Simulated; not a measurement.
## Simulated STM of Ni(511)

Aim: Tersoff-Hamann images and vacuum spectra of Ni(511).

Program: an electronic-structure code. Level of theory: plane-wave DFT, PBE, built-in PAW, in the first sound run; inputs show where later runs differ. Results are calculated unless marked as measured.

This is a report of a sequence of runs, with most program output left out.

## (1) The starting structure

The cell holds 11 atoms: 11 Ni. Its edges and angles: a = 2.489 Å, b = 6.585 Å, c = 23.774 Å, α = 90.0°, β = 90.0°, γ = 100.9°. Vacuum lies along c.

## (2) Relaxation

The structure is relaxed first, because levels and dipoles at a surface follow the positions of the outer atoms.

Input file input.yaml:

```yaml
crystal:
  lattice:
    - [2.48901587, 0.0, 0.0]
    - [-1.24450793, 6.46665292, 0.0]
    - [0.0, 0.0, 23.7742431585]
  atoms:
    - { symbol: Ni, position: [0.55555556, 0.11111111, 0.3575297831], spin: 0.7 }
    - { symbol: Ni, position: [0.74074074, 0.48148148, 0.3860238265], spin: 0.7 }
    - { symbol: Ni, position: [0.92592593, 0.85185185, 0.4145178699], spin: 0.7 }
    - { symbol: Ni, position: [0.11111111, 0.22222222, 0.4430119132], spin: 0.7 }
    - { symbol: Ni, position: [0.2962963, 0.59259259, 0.4715059566], spin: 0.7 }
    - { symbol: Ni, position: [0.48148148, 0.96296296, 0.5], spin: 0.7 }
    - { symbol: Ni, position: [0.66666667, 0.33333333, 0.5284940434], spin: 0.7 }
    - { symbol: Ni, position: [0.85185185, 0.7037037, 0.5569880868], spin: 0.7 }
    - { symbol: Ni, position: [0.03703704, 0.07407407, 0.5854821301], spin: 0.7 }
    - { symbol: Ni, position: [0.22222222, 0.44444444, 0.6139761735], spin: 0.7 }
    - { symbol: Ni, position: [0.40740741, 0.81481481, 0.6424702169], spin: 0.7 }
magnetization:
  spin_polarized: true
kpoints:
  mp_grid: { grid: [11, 5, 1] }
hamiltonian:
  xc: pbe
scf:
  occupations: { method: fermi_dirac, width: 0.1 }
  convergence: { dr2_threshold: 1.0e-08 }
efield:
  axis: 3
  dipole_correction: true
  ramp_position: 0.97
  ramp_width: 0.06
relax:
  f_tol: 0.015
  max_steps: 90
  constraints: [{ sites: [0, 1, 2] }]
output:
  write_potential: true
  write_density: true
  volumetric_format: npy
```

Run with:

```bash
$ dft run input.yaml --threads 8 --pin off --max-ram 12288MiB --backend cpu --events-out ev --progress --plain --runs-dir out
```

Run time: 9.3 min. Hardware: 8 threads of Arm Neoverse N1, shared host; peak memory 3 GiB; 72 min of CPU time.

Step by step:

```csv
step,energy less that of the first step (eV),largest force component (eV/Å)
1,0.0000,0.6197
2,-0.0438,0.3935
3,-0.0768,0.0581
4,-0.0778,0.0047
```

The atoms that moved most (Å):

```csv
atom,dx,dy,dz,length
Ni11,0.001,-0.005,-0.160,0.161
Ni10,0.001,0.025,-0.103,0.106
Ni4,0.000,0.009,-0.063,0.063
Ni8,0.001,-0.002,-0.061,0.061
Ni5,0.000,0.013,-0.056,0.057
Ni9,0.001,0.038,0.019,0.042
Ni7,0.000,-0.014,-0.035,0.038
Ni6,0.000,0.022,-0.013,0.026
```

This step gave:

```yaml
energy_at_zero_smearing: -64232.1917 eV
total_moment: 7.425 μB
work_function_upper_face: 4.743 eV
work_function_lower_face: 4.667 eV
dipole_along_the_normal: -0.006719 e·Å
step_between_the_vacuum_levels: 0.07555 eV
```

Site moment by atom:

```csv
atom,site moment (μB)
Ni1,0.764
Ni2,0.757
Ni3,0.716
Ni4,0.685
Ni5,0.653
Ni6,0.723
Ni7,0.653
Ni8,0.679
Ni9,0.713
Ni10,0.755
Ni11,0.756
```

The relaxation took 4 steps and lowered the energy by 0.078 eV; the largest force on the free atoms ends at 0.0047 eV/Å.

The work function of the upper face is 4.74 eV.

## (3) Images and spectra

This step: plane-wave DFT, PBE, built-in PAW; Tersoff-Hamann images.

In the Tersoff-Hamann model the current follows the density of the states between the Fermi level and the bias, at the tip's place. That density is a faint tail, so the mesh is dense, empty bands are added and converged tightly, and narrow windows give the spectrum.

Input file input.yaml:

```yaml
crystal:
  lattice:
    - [2.48901587, -1.0e-09, 0.0]
    - [-1.2445079325, 6.4666529205, 0.0]
    - [0.0, 0.0, 23.7742431585]
  atoms:
    - { symbol: Ni, position: [0.555555555, 0.11111111, 0.3575297831], spin: 0.7 }
    - { symbol: Ni, position: [0.74074074, 0.48148148, 0.3860238265], spin: 0.7 }
    - { symbol: Ni, position: [0.925925925, 0.85185185, 0.4145178699], spin: 0.7 }
    - { symbol: Ni, position: [0.1118469553, 0.2236510686, 0.4403812466], spin: 0.7 }
    - { symbol: Ni, position: [0.2973401938, 0.5945404031, 0.4691636987], spin: 0.7 }
    - { symbol: Ni, position: [0.4833163954, 0.9664083153, 0.499447596], spin: 0.7 }
    - { symbol: Ni, position: [0.6657719101, 0.3311650848, 0.5270038431], spin: 0.7 }
    - { symbol: Ni, position: [0.8519473793, 0.7034237239, 0.5544047627], spin: 0.7 }
    - { symbol: Ni, position: [0.0401679577, 0.0798894009, 0.5862642965], spin: 0.7 }
    - { symbol: Ni, position: [0.2244512296, 0.4483230275, 0.6096435674], spin: 0.7 }
    - { symbol: Ni, position: [0.4072570356, 0.8139922921, 0.6357196998], spin: 0.7 }
magnetization:
  spin_polarized: true
kpoints:
  mp_grid: { grid: [24, 10, 1] }
hamiltonian:
  xc: pbe
scf:
  occupations: { method: fermi_dirac, width: 0.05 }
  convergence: { dr2_threshold: 1.0e-09 }
  n_extra_bands: 23
efield:
  axis: 3
  dipole_correction: true
  ramp_position: 0.97
  ramp_width: 0.06
output:
  band_densities:
    - { e_range: [-0.3, 0] }
    - { e_range: [-1.0, 0] }
    - { e_range: [-2.0, 0] }
    - { e_range: [0, 0.3] }
    - { e_range: [0, 1.0] }
    - { e_range: [0, 2.0] }
    - { e_range: [-2.0, -1.8] }
    - { e_range: [-1.8, -1.6] }
    - { e_range: [-1.6, -1.4] }
    - { e_range: [-1.4, -1.2] }
    - { e_range: [-1.2, -1.0] }
    - { e_range: [-1.0, -0.8] }
    - { e_range: [-0.8, -0.6] }
    - { e_range: [-0.6, -0.4] }
    - { e_range: [-0.4, -0.2] }
    - { e_range: [-0.2, 0.0] }
    - { e_range: [0.0, 0.2] }
    - { e_range: [0.2, 0.4] }
    - { e_range: [0.4, 0.6] }
    - { e_range: [0.6, 0.8] }
    - { e_range: [0.8, 1.0] }
    - { e_range: [1.0, 1.2] }
    - { e_range: [1.2, 1.4] }
    - { e_range: [1.4, 1.6] }
    - { e_range: [1.6, 1.8] }
    - { e_range: [1.8, 2.0] }
  band_residual_tolerance: 0.0001
  dos: { projected: true, e_range: [-5, 4] }
  write_potential: true
  write_density: true
  volumetric_format: npy
```

It took 16 min on 8 threads; peak memory 10 GiB.

This step gave:

* energy at zero smearing: -64232.1906 eV
* total moment: 7.563 μB
* work function, upper face: 4.751 eV
* work function, lower face: 4.676 eV
* dipole along the normal: -0.006728 e·Å
* decay constant at -0.3 V: 1.185 Å⁻¹
* decay constant at -1 V: 1.226 Å⁻¹
* decay constant at -2 V: 1.255 Å⁻¹
* decay constant at +0.3 V: 1.151 Å⁻¹
* decay constant at +1 V: 1.090 Å⁻¹
* decay constant at +2 V: 1.016 Å⁻¹
* step between the vacuum levels: 0.07565 eV

Tip height over the top atom over a1 and a2. Constant current at the density 8.263e-05 e/Å^3, sample bias +1 V.

Ten even steps from '0' (3.12 Å) to '9' (3.73 Å):
```
888888888888888888
888899999999998888
999999999999999999
999999999999999999
999999999999999999
999999999999999999
889999999999888888
888888888888888888
777777777777777777
555555555555555555
444444444444444444
333333333333333333
222222222222222222
111111111111111111
000000000000000000
000000000000000000
000000000000000000
000000000000000000
111111111111111111
333333333333333333
444444444444444444
666666666666666666
777777777777777777
```
Columns: a1 from 0 to 0.944; rows upwards: a2 from 0 to 0.978.

Tip height over the top atom over a1 and a2. Constant current at the density 2.307e-04 e/Å^3, sample bias +2 V.

Ten even steps from '_' (3.06 Å) to '@' (3.75 Å):
```
############%%%%%%%%%%%%%%##########
%%%%%%%%%%%%%%%%%%%%%%%%%%%%%%%%%%%%
@@@@@@@@@@@@@@@@@@@@@@@@@@@@@@@@@@@@
@@@@@@@@@@@@@@@@@@@@@@@@@@@@@@@@@@@@
@@@@@@@@@@@@@@@@@@@@@@@@@@@@@@@@@@@@
@@@@@@@@@@@@@@@@@@@@@@@@@@@@@@@@@@@@
@@@@@@@@@@@@@@@@@@@@@@@@@@@@@@@@@@@@
%%%%%%%%%%%%%%%%%%%%%%%%%%%%%%%%%%%%
####################################
************************************
++++++++++++++++++++++++++++++++++++
====================================
------------------------------------
....................................
____________________________________
____________________________________
____________________________________
____________________________________
....................................
::::::::::::::::::::::::::::::::::::
====================================
************************************
####################################
```
Columns: a1 from 0 to 0.944; rows upwards: a2 from 0 to 0.978.

Tip height over the top atom over a1 and a2. Constant current at the density 1.846e-05 e/Å^3, sample bias -0.3 V, tip polarisation 0.4 along the up spin.

Ten even steps from '_' (3.04 Å) to '@' (3.75 Å):
```
####################################
%%%%%%%%%%%%%%%%%%%%%%%%%%%%%%%%%%%%
@@@@@@@@@@@@@@@@@@@@@@@@@@@@@@@@@@@@
@@@@@@@@@@@@@@@@@@@@@@@@@@@@@@@@@@@@
@@@@@@@@@@@@@@@@@@@@@@@@@@@@@@@@@@@@
@@@@@@@@@@@@@@@@@@@@@@@@@@@@@@@@@@@@
@@@@@@@@@@@@@@@@@@@@@@@@@@@@@@@@@@@@
%%%%%%%%%%%%%%%%%%%%%%%%%%%%%%%%%%%%
########%%%%%%%%####################
**********####**********************
++++++++++++++++++++++++++++++++++++
====================================
------------------------------------
::::::::::::::::::::::::::::::::::::
....................................
____________________________________
____________________________________
____________________________________
____________________________________
::::::::::::::::::::::::::::::::::::
------------------------------------
++++++++++++++++++++++++++++++++++++
************************************
```
Columns: a1 from 0 to 0.944; rows upwards: a2 from 0 to 0.978.

Tip height over the top atom over a1 and a2. Constant current at the density 5.632e-05 e/Å^3, sample bias -1 V.

Ten even steps from '_' (3.07 Å) to '@' (3.73 Å):
```
####################################
%%%%%%%%%%%%%%%%%%%%%%%%%%%%%%%%%%%%
@@@@@@@@@@@@@@@@@@@@@@@@@@@@@@@@@@@@
@@@@@@@@@@@@@@@@@@@@@@@@@@@@@@@@@@@@
@@@@@@@@@@@@@@@@@@@@@@@@@@@@@@@@@@@@
@@@@@@@@@@@@@@@@@@@@@@@@@@@@@@@@@@@@
@@@@@@@@@@@@@@@@@@@@@@@@@@@@@@@@@@@@
%%%%%%@@@@@@@@@@@@@@%%%%%%%%%%%%%%%%
%%%%%%%%%%%%%%%%%%%%%%%%%%%%%%%%%%%%
####################################
************************++++++++****
======++++++++======================
------------------------------------
::::::::::::::::::::::::::::::::::::
....................................
____________________________________
____________________________________
____________________________________
____________________________________
....................................
------------------------------------
++++++++++++++++++++++++++++++++++++
************************************
```
Columns: a1 from 0 to 0.944; rows upwards: a2 from 0 to 0.978.

Density over a1 and a2. Constant height 3.5 Å over the top atom, sample bias -1 V, tip polarisation 0.4 along the up spin.

Values in units of 1e-5 e/Å³, 12 rows by 16 columns, each cell a mean:
```
6.3 6.4 6.4 6.4 6.5 6.5 6.5 6.5 6.5 6.5 6.5 6.5 6.4 6.4 6.4 6.3
8.4 8.4 8.5 8.5 8.6 8.6 8.7 8.7 8.7 8.6 8.6 8.5 8.4 8.4 8.3 8.3
9.2 9.2 9.3 9.4 9.4 9.5 9.5 9.5 9.5 9.4 9.3 9.3 9.2 9.1 9.1 9.1
8.4 8.4 8.5 8.6 8.6 8.7 8.7 8.6 8.6 8.5 8.4 8.4 8.3 8.3 8.3 8.3
6.6 6.6 6.7 6.7 6.8 6.8 6.8 6.7 6.7 6.6 6.6 6.5 6.5 6.5 6.5 6.5
4.8 4.8 4.8 4.8 4.9 4.9 4.8 4.8 4.8 4.7 4.7 4.7 4.7 4.7 4.7 4.7
3.4 3.4 3.4 3.4 3.4 3.4 3.4 3.4 3.4 3.3 3.3 3.3 3.3 3.3 3.3 3.4
2.5 2.5 2.5 2.5 2.5 2.5 2.5 2.5 2.4 2.4 2.4 2.4 2.4 2.4 2.4 2.5
2.0 2.0 2.0 2.0 2.0 2.0 2.0 2.0 2.0 2.0 2.0 2.0 2.0 2.0 2.0 2.0
2.1 2.1 2.1 2.1 2.1 2.1 2.1 2.1 2.1 2.1 2.1 2.1 2.1 2.1 2.1 2.1
3.0 3.0 3.0 3.0 3.0 3.0 3.0 3.0 3.0 3.0 3.0 3.0 3.0 3.0 3.0 3.0
4.7 4.7 4.7 4.7 4.7 4.7 4.8 4.8 4.8 4.8 4.8 4.7 4.7 4.7 4.7 4.7
```
Columns: a1 from 0 to 0.944; rows upwards: a2 from 0 to 0.978.

The local density of states 4 A over the top atom by energy, zero at the Fermi level; values in e/(Å³ eV):

```csv
energy (eV),mean over the cell,over Ni (atom 11)
-1.90,2.7e-6,3.8e-6
-1.70,2.8e-6,3.4e-6
-1.50,5.4e-6,6.9e-6
-1.30,7.0e-6,1.0e-5
-1.10,1.2e-5,2.1e-5
-0.90,1.2e-5,2.0e-5
-0.70,1.4e-5,2.2e-5
-0.50,1.7e-5,3.0e-5
-0.30,1.6e-5,3.0e-5
-0.10,2.2e-5,3.8e-5
0.10,1.7e-5,3.1e-5
0.30,2.6e-5,4.3e-5
0.50,2.9e-5,4.6e-5
0.70,3.6e-5,5.6e-5
0.90,3.2e-5,4.8e-5
1.10,3.5e-5,5.6e-5
1.30,4.1e-5,6.7e-5
1.50,4.1e-5,6.8e-5
1.70,5.8e-5,9.6e-5
1.90,1.0e-4,1.6e-4
```

The spin polarisation of the vacuum states at 4 A by energy, zero at the Fermi level:

```csv
energy (eV),mean over the cell,over Ni (atom 11)
-1.90,0.365,0.479
-1.70,0.107,0.334
-1.50,-0.137,-0.186
-1.30,0.189,0.162
-1.10,0.504,0.605
-0.90,0.188,0.392
-0.70,-0.103,0.109
-0.50,-0.533,-0.516
-0.30,-0.422,-0.439
-0.10,-0.127,-0.168
0.10,-0.219,-0.306
0.30,0.135,0.0833
0.50,-0.0357,-0.0525
0.70,-0.118,-0.114
0.90,-0.0191,-0.0136
1.10,-0.0583,-0.0490
1.30,-0.0956,-0.0812
1.50,-0.00371,0.00197
1.70,-0.0433,-0.0448
1.90,0.529,0.489
```

States from -1 to 0 eV. Planar mean of the window's density against height over the top atom:

```csv
height over the top atom (Å),planar mean of the window's density (e/Å³)
1.50,0.00666
1.75,0.00374
2.00,0.00206
2.25,0.00114
2.50,6.3e-4
2.75,3.5e-4
3.00,1.9e-4
3.25,1.0e-4
3.50,5.6e-5
3.75,3.1e-5
4.00,1.7e-5
4.25,9.0e-6
4.50,4.8e-6
4.75,2.6e-6
5.00,1.4e-6
5.25,7.6e-7
5.50,4.1e-7
5.75,2.2e-7
6.00,1.2e-7
6.25,6.5e-8
6.50,3.5e-8
6.75,1.9e-8
7.00,1.0e-8
```

Projected DOS per atom over height of the atomic layer and energy from the Fermi level. Layers: Ni Ni Ni Ni Ni Ni Ni Ni Ni Ni Ni from below.

Ten even steps from '_' (0.09 states/eV) to '@' (4.00 states/eV), each cell a mean:
```
______________________
______________________
______________________
______________________
______________________
______________________
______________________
______________________
......................
========--==--========
**++==----------==++++
@@@@%%##%%##%%##%%@@@@
@@@@****++++++++**%%@@
####**++******++**####
##++**++==++====**++##
++++**++**++**++**++++
----++============----
::----==========----::
..::--==------==::::::
....::==------==::....
____....::::..::..____
__________..__________
```
Columns: height of the atomic layer (Å) from 8.5 to 15.1 (not evenly spaced); rows upwards: energy from the Fermi level (eV) from -4.97 to 3.92.

Spin density in the cb plane at fractional x = 0.483, with atoms of Ni within 0.2 Å of it.

Ten even steps from '0' (0.0 e/Å³) to '9' (1.9 e/Å³), each cell a mean:
```
00000000000000000000199100000000000000000000
00000000000000000000032000000011000000000000
00000000000000000000000000000165100000000000
00000000000000000000000000000165000000000000
00000000000000000000000000000011000000000000
00000000000000000000000000000000000000000000
00000000000000000001100000000000000000000000
00000000000000000001100000000000000000000000
00000000000000000000000000000000000000000000
00000000000000000000000000000000000000000000
00000000000000000000000000000000000000000000
00000000000000000000000210000000000000000000
00000000000000000000000110000000000000000000
00000000000000000000000000000000000000000000
00000000000021000000000000000000000000000000
00000000000284000000000000000000000000000000
00000000000253000000000000000000000000000000
00000000000000000000054100000000000000000000
```
Columns run along c (16.0 Å, from fractional 0.17 to 0.85 of the cell), rows up along b (6.6 Å). Atoms in or near the plane, at fractional coordinates: Ni at (0.36, 0.11), Ni at (0.50, 0.97), Ni at (0.64, 0.81).

Band density in the cb plane at fractional x = 0.483, with atoms of Ni within 0.2 Å of it.

Ten steps, logarithmic in the rise over the least value, from '0' (0.0 Å⁻³) to '9' (1.1 Å⁻³), each cell a mean:
```
00000000001211000002599520000112210000000000
00000000000000000001366310001455421000000000
00000000000000011000122100003799531000000000
00000000000000011000000000002698631000000000
00000000000000000001110011101455421000000000
00000000000000000124420012100112210000000000
00000000000011100136631011100011100000000000
00000000000112221135531000012221100000000000
00000000000123431013310000024432100000000000
00000000000124531001101110024432100000000000
00000000000123431000012331013322100000000000
00000000000111110010014652011211000000000000
00000000001110000121014652100000000000000000
00000000012222100121002331000000000000000000
00000000023576310110001110000000000000000000
00000000124799510000011000011000000000000000
00000000124798510000233200011000000000000000
00000000012454200001477410000000000000000000
```
Columns run along c (16.0 Å, from fractional 0.17 to 0.85 of the cell), rows up along b (6.6 Å). Atoms in or near the plane, at fractional coordinates: Ni at (0.36, 0.11), Ni at (0.50, 0.97), Ni at (0.64, 0.81).

Band density in the cb plane at fractional x = 0.483, with atoms of Ni within 0.2 Å of it.

Ten steps, logarithmic in the rise over the least value, from '0' (0.0 Å⁻³) to '9' (5.0 Å⁻³), each cell a mean:
```
00000000001111000002699620000112110000000000
00000000000000000001476410001456310000000000
00000000000000011000132100003799521000000000
00000000000000011000000000002699631000000000
00000000000000000011110011101465421000000000
00000000000000000124420012100122210000000000
00000000000001100146631011100011100000000000
00000000000112221135531000012221000000000000
00000000000123431023310000024432100000000000
00000000000124542001101110024432100000000000
00000000000123431000012432013321100000000000
00000000000111110010014653101211000000000000
00000000000111000111014653100000000000000000
00000000011232100111012431000000000000000000
00000000013576310110001110000000000000000000
00000000024798510000011000011000000000000000
00000000013798510001244200011000000000000000
00000000012454200002588410000000000000000000
```
Columns run along c (16.0 Å, from fractional 0.17 to 0.85 of the cell), rows up along b (6.6 Å). Atoms in or near the plane, at fractional coordinates: Ni at (0.36, 0.11), Ni at (0.50, 0.97), Ni at (0.64, 0.81).

By hand: a state at energy E under a flat barrier decays with κ = 0.512 √(barrier in eV) Å⁻¹. For the window at +0.3 V the mean barrier is 4.75 − (+0.15) = 4.60 eV, so κ = 1.10 Å⁻¹ for states at the zone centre; the fit gives 1.15 Å⁻¹. It is larger, as for states with momentum along the surface, which decay faster.

Over the biases and setpoints the corrugation runs from 0.59 to 0.74 Å.

(Part 1 of 2 ends here.)

[Logs are printed without paths, hosts, clocks, repeated set-up lines and the standing remarks that a program may print on its own settings, such as how far it seeks lower states.]

[Hosts, paths, dates, database ids (printed as entryN), source tags and the programs' standing remarks are cut or masked in the printed files.]
